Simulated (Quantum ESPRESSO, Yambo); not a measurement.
# A GW chain in Yambo: SnSeS (1T monolayer (Janus)), part 2 of 3

Wanted: ground state, empty states, screening and self-energy for SnSeS (1T monolayer (Janus)).

Quantum ESPRESSO 7.5 and Yambo 5.3.0; PBE and many-body steps on it, plane waves. Known limits of the many-body steps: not at the basis limit; no spin-orbit coupling.

So far. Step 2 (Ground state): The gap is indirect, with the least direct gap 0.38 eV higher. Step 3 (Bands along the symmetry lines): The gap is 0.962 eV, −0.059 eV from the run before at this level.

## 4. Empty states on the mesh, 6×6×1 mesh, 127 bands

Level of this step: DFT, PBE, plane waves, norm-conserving pseudopotentials (Quantum ESPRESSO).

The sums over transitions need many empty states on a uniform mesh; this step solves for them.

The input, pw.in:

```
&control
  calculation = 'nscf'
  prefix = 'x'
  outdir = 'o'
  pseudo_dir = 'pseudo'
/
&system
  ibrav = 0
  nat = 3
  ntyp = 3
  ecutwfc = 104.0
  nbnd = 127
  force_symmorphic = .true.
/
&electrons
  conv_thr = 1e-9
  electron_maxstep = 80
  diago_full_acc = .true.
  diago_thr_init = 5e-6
/
ATOMIC_SPECIES
  Sn 118.71 Sn.upf
  S 32.06 S.upf
  Se 78.971 Se.upf
CELL_PARAMETERS angstrom
  3.7894615270 -0.0000000002 0.0000000000
  -1.8947307633 3.2817699491 0.0000000000
  0.0000000000 0.0000000000 15.0000000000
ATOMIC_POSITIONS crystal
  Sn 0.0000000000 0.0000000000 0.5034423692
  S 0.3333333333 0.6666666667 0.6008069366
  Se 0.6666666667 0.3333333333 0.3957506942
K_POINTS automatic
  6 6 1 0 0 0
```

Started as:

```bash
OMP_NUM_THREADS=1 mpirun -n 8 pw.x -nk 4 -in pw.in > pw.out
```

The log of the run:

```text
[banner, memory and clock lines left out]
Program PWSCF v.7.5 starts

     Atomic positions and unit cell read from directory:
     o/x.save/

     Message from routine setup:
     using ibrav=0 with symmetry is DISCOURAGED, use correct ibrav instead

     bravais-lattice index     =            0
     lattice parameter (alat)  =       7.1610  a.u.
     unit-cell volume          =    1258.8486 (a.u.)^3
     number of atoms/cell      =            3
     number of atomic types    =            3
     number of electrons       =        52.00
     number of Kohn-Sham states=          127
     kinetic-energy cutoff     =     104.0000  Ry
     charge density cutoff     =     416.0000  Ry
     Exchange-correlation= PBE
                           (   1   4   3   4   0   0   0)

     celldm(1)=   7.161044  celldm(2)=   0.000000  celldm(3)=   0.000000
     celldm(4)=   0.000000  celldm(5)=   0.000000  celldm(6)=   0.000000

     crystal axes: (cart. coord. in units of alat)
               a(1) = (   1.000000  -0.000000   0.000000 )
               a(2) = (  -0.500000   0.866025   0.000000 )
               a(3) = (   0.000000   0.000000   3.958346 )

     reciprocal axes: (cart. coord. in units 2 pi/alat)
               b(1) = (  1.000000  0.577350 -0.000000 )
               b(2) = (  0.000000  1.154701 -0.000000 )
               b(3) = ( -0.000000 -0.000000  0.252631 )
     Pseudo is Norm-conserving + core correction, Zval = 22.0
     Generated using ONCVPSP code by D. R. Hamann
     Using radial grid of 1628 points,  6 beta functions with:
     Pseudo is Norm-conserving + core correction, Zval =  6.0
     Generated using ONCVPSP code by D. R. Hamann
     Using radial grid of 1146 points,  6 beta functions with:
     Pseudo is Norm-conserving + core correction, Zval = 24.0
     Generated using ONCVPSP code by D. R. Hamann
     Using radial grid of 1214 points,  6 beta functions with:
     Sn               22.00   118.71000     Sn( 1.00)
     S                 6.00    32.06000     S ( 1.00)
     Se               24.00    78.97100     Se( 1.00)

      6 Sym. Ops. (no inversion) found

   Cartesian axes

     site n.     atom                  positions (alat units)
         1        Sn     tau(   1) = (   0.0000000   0.0000000   1.9927991  )
         2        S      tau(   2) = (  -0.0000000   0.5773503   2.3782018  )
         3        Se     tau(   3) = (   0.5000000   0.2886751   1.5665182  )

     number of k points=     7
                       cart. coord. in units 2pi/alat
        k(    1) = (   0.0000000   0.0000000   0.0000000), wk =   0.0555556
        k(    2) = (   0.0000000   0.1924501   0.0000000), wk =   0.3333333
        k(    3) = (   0.0000000   0.3849002   0.0000000), wk =   0.3333333
        k(    4) = (  -0.0000000  -0.5773503   0.0000000), wk =   0.1666667
        k(    5) = (   0.1666667   0.2886751   0.0000000), wk =   0.3333333
        k(    6) = (   0.1666667   0.4811252   0.0000000), wk =   0.6666667
        k(    7) = (   0.3333333   0.5773503   0.0000000), wk =   0.1111111

     Dense  grid:   180431 G-vectors     FFT dimensions: (  48,  48, 192)

     The potential is recalculated from file :
     o/x.save/charge-density

     Starting wfcs are   30 randomized atomic wfcs +   97 random wfcs

     Band Structure Calculation

     End of band structure calculation

          k = 0.0000 0.0000 0.0000 ( 22611 PWs)   bands (ev):

  -207.3500-146.8413-146.8413-146.8098-129.6006 -85.3782 -85.3782 -85.3730
   -47.0240 -47.0240 -46.9949 -46.9949 -46.9845 -21.5831 -21.5831 -21.5534
   -21.5370 -21.5370 -13.8862 -12.4251  -5.8099  -1.5106  -1.3414  -1.3414
    -0.4541  -0.4541   1.1896   2.8234   4.3414   4.3414   4.9583   5.5295
[...]
[... 4 further rows ...]
[...]
37.7877  38.3804  38.3804  38.4725  38.6826  39.3531  39.4581

          k = 0.0000 0.1925 0.0000 ( 22592 PWs)   bands (ev):

  -207.3500-146.8413-146.8413-146.8098-129.6006 -85.3783 -85.3783 -85.3730
[...]
[... 4 further rows ...]
[...]
38.1216  38.3554  38.5117  38.6477  39.0406  39.1138  39.5982

          k = 0.0000 0.3849 0.0000 ( 22564 PWs)   bands (ev):

  -207.3500-146.8413-146.8413-146.8098-129.6006 -85.3785 -85.3783 -85.3730
[...]
23.9340  24.7912  24.8204  24.9983  25.3696  25.3765  25.7798  26.0355
     [... 4 further rows ...]
    34.5201  35.0992  35.2591  35.3571  35.3732  35.9965  36.0351  36.1131
    36.3425  36.4186  36.6799  37.2419  37.3949  37.6427  38.0415

          k =-0.0000-0.5774 0.0000 ( 22552 PWs)   bands (ev):

     [... further k-points ...]

     highest occupied, lowest unoccupied level (ev):    -0.4541    0.5076

     XML data file, pseudopotentials, collected wavefunctions
```

Wall time 34 s (8 MPI ranks of Arm Neoverse V1, shared host); peak memory 1.5 GiB.

Numbers from this step:

| Quantity | Value |
| --- | --- |
| gap | 0.9617 eV |
| k of the valence top | 0, 0, 0 |
| k of the conduction bottom | 0, -0.5, 0 |
| least direct gap | 1.359 eV |
| k points computed | 7 |
| lowest point of the top converged band, above the valence top | 38.07 eV |

On this mesh the gap is 0.962 eV.

## 5. Conversion and set-up

This step: Yambo 5.3.0; conversion and set-up on PBE, plane waves, norm-conserving pseudopotentials.

The states are converted to the many-body program's format and the q mesh is built.

Started as:

```bash
(cd o/x.save; p2y > p2y.log; mv SAVE ../..); yambo > setup.log
```

The log of the run:

```text
 Yambo, version 5.3.0

 [02] CORE Variables Setup
 =========================

  [02.01] Unit cells
  ==================

  Cell kind             :  HCP
  Atoms in the cell     :  Sn  S  Se
  number of Sn atoms    :  1
  number of S  atoms    :  1
  number of Se atoms    :  1

  List of atomic masses
  Mass of Sn    :  118.7100
  Mass of S     :  32.06000
  Mass of Se    :  78.97100

  List of atomic coordinates    : [cc]
  Sn1       :   0.00000   0.00000  14.27052  order 1
  S1       : -0.10609E-09   4.1344       17.030      order 2
  Se1       :   3.58052   2.06722  11.21791  order 3

  Alat factors          :   7.16104   6.20165  28.34589 [a.u.]
  Direct lattice volume :   1258.85    [a.u.]
  Direct lattice vectors:  A[ 1 ]  A[ 2 ]  A[ 3 ]
   A[ 1 ]:   1.0000     -0.60943E-10   0.0000      [iru]
    7.1610     -0.37795E-09   0.0000      [cc]
   A[ 2 ]: -0.500000  1.000000  0.000000  [iru]
  -3.580522  6.201646  0.000000  [cc]
   A[ 3 ]:  0.000000  0.000000  1.000000  [iru]
    0.00000   0.00000  28.34589  [cc]

  Recip. lattice volume :  0.197045 [a.u.]
  Recip. lattice vectors:  B[ 1 ]  B[ 2 ]  B[ 3 ]
   B[ 1 ]:  1.000000  0.500000  0.000000  [iku]
   0.877412  0.506574 -0.000000  [cc]
   B[ 2 ]:  0.60943E-10   1.0000       0.0000      [iku]
   0.53472E-10   1.0131      -0.0000      [cc]
   B[ 3 ]:  0.000000  0.000000  1.000000  [iku]
  -0.000000 -0.000000  0.221661  [cc]

  [02.02] Symmetries
  ==================

  Inversion symmetry    : yes
  Spatial inversion     : no
  Inversion index       :   7
  K-space Time-reversal : yes
  Magnetic symmetries   : no
  Time-reversal derived K-space symmetries:   7  12
  Group table correct   : yes
  Symmetries units      :  [cc]

   [S  1]:   1.0000     -0.43787E-26   0.0000      0.34256E-16   1.0000       0.0000       0.0000       0.0000       1.0000
   [S  2]: -0.500000  0.866025  0.000000 -0.866025 -0.500000  0.000000  0.000000  0.000000  1.000000
   [S  3]: -0.500000 -0.866025  0.000000  0.866025 -0.500000  0.000000  0.000000  0.000000  1.000000
   [S  4]:  -1.0000      0.10556E-09   0.0000      0.12189E-09   1.0000       0.0000       0.0000       0.0000       1.0000
   [S  5]:  0.500000  0.866025  0.000000  0.866025 -0.500000  0.000000  0.000000  0.000000  1.000000
   [S  6]:  0.500000 -0.866025  0.000000 -0.866025 -0.500000  0.000000  0.000000  0.000000  1.000000
   [S* 7]:  -1.0000      0.43787E-26  -0.0000     -0.34256E-16  -1.0000      -0.0000      -0.0000      -0.0000      -1.0000
   [S* 8]:  0.500000 -0.866025 -0.000000  0.866025  0.500000 -0.000000 -0.000000 -0.000000 -1.000000
   [S* 9]:  0.500000  0.866025 -0.000000 -0.866025  0.500000 -0.000000 -0.000000 -0.000000 -1.000000
   [S*10]:   1.0000     -0.10556E-09  -0.0000     -0.12189E-09  -1.0000      -0.0000      -0.0000      -0.0000      -1.0000
   [S*11]: -0.500000 -0.866025 -0.000000 -0.866025  0.500000 -0.000000 -0.000000 -0.000000 -1.000000
[...]
K/Q-points units:
  rlu = crystal or reduced units; cc = cartesian coordinates; iku = interal k-units

  K [1]          [rlu]:  0.000000  0.000000  0.000000
         WF components:  22611
  K [2]          [rlu]: -0.27367E-26  0.16667       0.0000
         WF components:  22592
  K [3]          [rlu]:  0.42201E-26  0.33333       0.0000
         WF components:  22564
  K [4]          [rlu]: -0.45526E-26 -0.50000       0.0000
         WF components:  22552
  K [5]          [rlu]:  0.166667  0.166667  0.000000
         WF components:  22559
  K [6]          [rlu]:  0.166667  0.333333  0.000000
         WF components:  22531
  K [7]          [rlu]:  0.333333  0.333333  0.000000
         WF components:  22452

  [02.05] Energies & Occupations
  ==============================

  [X] === General ===
  [X] Electronic Temperature                        :  0.000000  0.000000 [eV K]
  [X] Bosonic    Temperature                        :  0.000000  0.000000 [eV K]
  [X] Finite Temperature mode                       : no
  [X] El. density                                   :  0.27876E+24 [cm-3]
  [X] Fermi Level                                   : -0.454078 [eV]

  [X] === Gaps and Widths ===
  [X] Conduction Band Min                           :  0.961699 [eV]
  [X] Valence Band Max                              :  0.000000 [eV]
  [X] Filled Bands                                  :  26
  [X] Empty Bands                                   :   27  127
  [X] Direct Gap                                    :  1.358855 [eV]
  [X] Direct Gap localized at k                     :   4
  [X] Indirect Gap                                  :  0.961699 [eV]
  [X] Indirect Gap between kpts                     :   1   4
  [X] Last valence band width                       :  0.774652 [eV]
  [X] 1st conduction band width                     :  1.298098 [eV]

  E @ K [1]:  [eV]
  -206.8959 -146.3872 -146.3872 -146.3557 -129.1465  -84.9241  -84.9241  -84.9189
[...]
occ @ K [1]
[...]
E @ K [2]:  [eV]
[...]
occ @ K [2]
[...]
E @ K [3]:  [eV]
[...]
occ @ K [3]
[...]
E @ K [4]:  [eV]
[...]
occ @ K [4]
[...]
E @ K [5]:  [eV]
[...]
occ @ K [5]
[...]
E @ K [6]:  [eV]
[...]
occ @ K [6]
[...]
E @ K [7]:  [eV]
[...]
occ @ K [7]
[...]
0.000000  0.000000  0.000000  0.000000  0.000000  0.000000  0.000000  0.000000
   0.000000  0.000000  0.000000  0.000000  0.000000  0.000000  0.000000  0.000000

 [03] Transferred momenta grid and indexing
 ==========================================

 IBZ Q-points                                      :   7
 BZ  Q-points                                      :   36

 K/Q-points units:
 rlu = crystal or reduced units; cc = cartesian coordinates; iku = interal k-units

 Q [1]          [rlu]:  0.000000  0.000000  0.000000
 Q [2]          [rlu]:  0.65926E-17  0.16667       0.0000
 Q [3]          [rlu]:  0.13185E-16  0.33333       0.0000
 Q [4]          [rlu]: -0.19778E-16 -0.50000       0.0000
 Q [5]          [rlu]:  0.166667  0.166667  0.000000
 Q [6]          [rlu]:  0.166667  0.333333  0.000000
 Q [7]          [rlu]:  0.333333  0.333333  0.000000

  [03.01] X indexes
  =================

   [03.01.01] Sigma indexes
   ========================

 [06] Game Over & Game summary
```

Hardware: 1 MPI rank.

(Continued in part 3 of 3.)

[Paths, hosts, dates, memory and timing lines, banners, echoed tables and standing remarks are left out of the program output.]

[Logs are printed without paths, hosts, clocks, repeated set-up lines and the standing remarks that a program may print on its own settings, such as how far it seeks lower states.]

[Runs of the session that timed out or met a known fault of the program may be left out.]

[Hosts, paths, dates, database ids (printed as entryN), source tags and the programs' standing remarks are cut or masked in the printed files.]
